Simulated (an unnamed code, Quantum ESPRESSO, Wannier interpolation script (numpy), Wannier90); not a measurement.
# free-standing square Ru monolayer, spacing 2.904 A: intrinsic Hall effects, part 2 of 3

How large a transverse current does the Berry curvature of free-standing square Ru monolayer, spacing 2.904 A drive, and how does it follow the filling?

Quantum ESPRESSO and Wannier90; PBEsol, plane waves, spinors with spin–orbit coupling; Wannier interpolation.

So far. Step 2 (SCF on spinors): The run ends ferromagnetic, in the typed pattern.

## (7) Check of the interpolation

Level of this step: PBEsol plane-wave DFT on spinors with spin-orbit coupling, PseudoDojo norm-conserving fully relativistic potentials; Wannier interpolation (Wannier90).

Before any sum the model is held against the path.

Contents of w.win:

```
(the same file with)
geninterp = true
```

Launch:

```
$ OMP_NUM_THREADS=1 postw90.x w > geninterp.out
```

Log:

```text
[excerpt: banners, tables of k-points and intermediate centres left out]
                                    SYSTEM
                                    ------
                              Lattice Vectors (Ang)
                    a_1     2.904000   0.000000   0.000000
                    a_2     0.000000   2.904000   0.000000
                    a_3     0.000000   0.000000  14.000000
                   Unit Cell Volume:     118.06502  (Ang^3)
                        Reciprocal-Space Vectors (Ang^-1)
                    b_1     2.163631   0.000000   0.000000
                    b_2     0.000000   2.163631   0.000000
                    b_3     0.000000   0.000000   0.448799
 *----------------------------------------------------------------------------*
 |   Site       Fractional Coordinate          Cartesian Coordinate (Ang)     |
 +----------------------------------------------------------------------------+
 | ru   1   0.00000   0.00000   0.50000   |    0.00000   0.00000   7.00000    |
 *----------------------------------------------------------------------------*
 *-------------------------------- POSTW90 -----------------------------------*
 |  Number of Wannier Functions               :                18             |
 |  Number of electrons per state             :                 1             |
 |  Scissor shift applied to conduction bands :             0.000             |
 |  Number of valence bands                   :       not defined             |
 |  Fermi energy (eV)                         :             0.000             |
 |  Output verbosity (1=low, 5=high)          :                 1             |
 |  Timing Level (1=low, 5=high)              :                 1             |
 |  Optimisation (0=memory, 3=speed)          :                 3             |
[... cut ...]
 *----------------------------------------------------------------------------*
 *----------------------------------------------------------------------------*
 *------------------------Generic Band Interpolation--------------------------*
 |  Compute Properties at given k-points      :                 T             |
 |  Calculate band gradients                  :                 F             |
 |  Write data into a single file             :                 T             |
 *----------------------------------------------------------------------------*
 *---------------------------------- K-MESH ----------------------------------*
 +----------------------------------------------------------------------------+
 |                    Distance to Nearest-Neighbour Shells                    |
 |                    ------------------------------------                    |
 |          Shell             Distance (Ang^-1)          Multiplicity         |
 |          -----             -----------------          ------------         |
 +----------------------------------------------------------------------------+
 | The b-vectors are chosen automatically                                     |
 | The following shells are used:                       1,  2                 |
 +----------------------------------------------------------------------------+
 |                        Shell   # Nearest-Neighbours                        |
 |                        -----   --------------------                        |
 |                          1               4                                 |
 |                          2               2                                 |
 +----------------------------------------------------------------------------+
 | Completeness relation is fully satisfied [Eq. (B1), PRB 56, 12847 (1997)]  |
 +----------------------------------------------------------------------------+
 |                  b_k Vectors (Ang^-1) and Weights (Ang^2)                  |
 |                  ----------------------------------------                  |
 |            No.         b_k(x)      b_k(y)      b_k(z)        w_b           |
 |            ---        --------------------------------     --------        |
 +----------------------------------------------------------------------------+
 |                           b_k Directions (Ang^-1)                          |
 |                           -----------------------                          |
 |            No.           x           y           z                         |
 |            ---        --------------------------------                     |
 +----------------------------------------------------------------------------+
 Reading restart information from file w.chk :
 written on   at 20:32:46 ... done
 *---------------------------------------------------------------------------*
 |                      Generic Band Interpolation routines                  |
 *---------------------------------------------------------------------------*
 |                                All done.                                  |
 *---------------------------------------------------------------------------*
 All done: postw90 exiting
```

Wannier model against the run's bands. The electronic bands at the labelled points (eV, zero at the Fermi level; # counts the bands kept):

```tsv
point	#5	#6	#7	#8	#9	#10	#11	#12
Γ	-2.08	-0.88	-0.68	-0.12	0.06	1.00	1.17	1.22
halfway	-1.67	-0.99	-0.68	-0.56	-0.32	0.27	1.18	1.21
X	-1.19	-1.05	-0.59	0.60	0.78	1.28	1.79	2.18
halfway	-1.15	-0.94	-0.78	-0.07	0.24	1.02	3.93	4.52
M	-1.33	-0.59	-0.49	1.17	1.23	2.63	6.01	6.40
halfway	-1.52	-1.20	-0.49	-0.33	-0.20	0.24	0.45	1.05
Γ	-2.08	-0.88	-0.68	-0.12	0.06	1.00	1.17	1.22
```

The same for DFT:

```tsv
point	#5	#6	#7	#8	#9	#10	#11	#12
Γ	-2.08	-0.88	-0.68	-0.12	0.06	1.00	1.17	1.22
X	-1.17	-1.04	-0.59	0.60	0.78	1.28	1.71	2.01
M	-1.33	-0.58	-0.49	1.17	1.23	2.63	5.58	5.94
Γ	-2.08	-0.88	-0.68	-0.12	0.06	1.00	1.17	1.22
```

This step gave:

```
miss along the path near the Fermi energy, r.m.s.  : 0.0155 eV
miss along the path near the Fermi energy, largest : 0.079 eV
```

## (8) Hall conductivity by postw90

postw90 sums the same curvature point by point at zero temperature, here on a coarse mesh as a check of size and sign.

Contents of w.win:

```
(the same file with)
berry = true
berry_task = ahc
berry_kmesh = 55 55 1
berry_curv_adpt_kmesh = 3
berry_curv_adpt_kmesh_thresh = 100
fermi_energy_min = -2.4265
fermi_energy_max = -0.4265
fermi_energy_step = 0.1
```

Launch:

```
$ OMP_NUM_THREADS=1 mpirun -n 2 postw90.x w > ahc.out
```

Log:

```text
[excerpt: banners, tables of k-points and intermediate centres left out]
                                    SYSTEM
                                    ------
                              Lattice Vectors (Ang)
                    a_1     2.904000   0.000000   0.000000
                    a_2     0.000000   2.904000   0.000000
                    a_3     0.000000   0.000000  14.000000
                   Unit Cell Volume:     118.06502  (Ang^3)
                        Reciprocal-Space Vectors (Ang^-1)
                    b_1     2.163631   0.000000   0.000000
                    b_2     0.000000   2.163631   0.000000
                    b_3     0.000000   0.000000   0.448799
 *----------------------------------------------------------------------------*
 |   Site       Fractional Coordinate          Cartesian Coordinate (Ang)     |
 +----------------------------------------------------------------------------+
 | ru   1   0.00000   0.00000   0.50000   |    0.00000   0.00000   7.00000    |
 *----------------------------------------------------------------------------*
 *-------------------------------- POSTW90 -----------------------------------*
 |  Number of Wannier Functions               :                18             |
 |  Number of electrons per state             :                 1             |
 |  Scissor shift applied to conduction bands :             0.000             |
 |  Number of valence bands                   :       not defined             |
 |  Fermi energy     :      21 steps from   -2.426 to   -0.426 eV             |
 |  Output verbosity (1=low, 5=high)          :                 1             |
 |  Timing Level (1=low, 5=high)              :                 1             |
 |  Optimisation (0=memory, 3=speed)          :                 3             |
[... cut ...]
 ==========     0.0000    -0.0000  -202.0247
 Fermi energy (ev):   -1.4265
  Points triggering refinement:    0( 0.00%)
 AHC (S/cm)       x          y          z
 ==========     0.0000    -0.0000   -59.8331
 Fermi energy (ev):   -1.3265
  Points triggering refinement:    0( 0.00%)
 AHC (S/cm)       x          y          z
 ==========    -0.0000    -0.0000   -33.9992
 Fermi energy (ev):   -1.2265
  Points triggering refinement:    0( 0.00%)
 AHC (S/cm)       x          y          z
 ==========    -0.0000    -0.0000    21.4687
 Fermi energy (ev):   -1.1265
  Points triggering refinement:    0( 0.00%)
 AHC (S/cm)       x          y          z
 ==========    -0.0000    -0.0000    43.6927
 Fermi energy (ev):   -1.0265
  Points triggering refinement:    0( 0.00%)
 AHC (S/cm)       x          y          z
 ==========     0.0000    -0.0000    65.0818
 Fermi energy (ev):   -0.9265
  Points triggering refinement:    4( 0.13%)
 AHC (S/cm)       x          y          z
 ==========     0.0000    -0.0000   132.7479
 Fermi energy (ev):   -0.8265
  Points triggering refinement:    8( 0.26%)
 AHC (S/cm)       x          y          z
 ==========     0.0000     0.0000   300.7087
 Fermi energy (ev):   -0.7265
  Points triggering refinement:    8( 0.26%)
 AHC (S/cm)       x          y          z
 ==========    -0.0000     0.0000   247.1847
 Fermi energy (ev):   -0.6265
  Points triggering refinement:   12( 0.40%)
 AHC (S/cm)       x          y          z
 ==========    -0.0000     0.0000   502.5653
 Fermi energy (ev):   -0.5265
  Points triggering refinement:   16( 0.53%)
 AHC (S/cm)       x          y          z
 ==========    -0.0000     0.0000   193.3024
 Fermi energy (ev):   -0.4265
  Points triggering refinement:    4( 0.13%)
 AHC (S/cm)       x          y          z
 ==========    -0.0000     0.0000   280.7254
 All done: postw90 exiting
```

T = 0 K, mesh [55, 55, 1]. Anomalous Hall conductivity, xy against shift of the Fermi energy, zero at the Fermi energy typed for the model:

```tsv
shift of the Fermi energy (eV)	anomalous Hall conductivity, xy (e²/h)
-1.000	-1.77
-0.900	-2.71
-0.800	-3.61
-0.700	-2.87
-0.600	-2.46
-0.500	-2.79
-0.400	-1.47
-0.300	-1.11
-0.200	-0.987
-0.100	-0.73
0.000	-0.216
0.100	-0.123
0.200	0.078
0.300	0.158
0.400	0.235
0.500	0.48
0.600	1.09
0.700	0.893
0.800	1.82
0.900	0.699
1.000	1.01
```

The scan is centred on the Fermi energy typed for the model. At zero temperature and on this coarse mesh it is a rough check: at zero shift it gives -0.216 against -0.311 from the script's dense sum.

[end of part 2 of 3]

[Logs and program files are shortened in this print: banners, set-up blocks, solver, clock and traceback lines can be left out without a mark of their own.]

[Logs are printed without paths, hosts, clocks, repeated set-up lines and the standing remarks that a program may print on its own settings, such as how far it seeks lower states.]

[Hosts, paths, dates, database ids (printed as entryN), source tags and the programs' standing remarks are cut or masked in the printed files.]

[Where a cell is said to come from a database of computed structures, the database is the Materials Project.]

[Lattice constants of own cells that a recipe calls measured were typed without a cited source.]

[This study's Quantum ESPRESSO runs used version 7.5.]
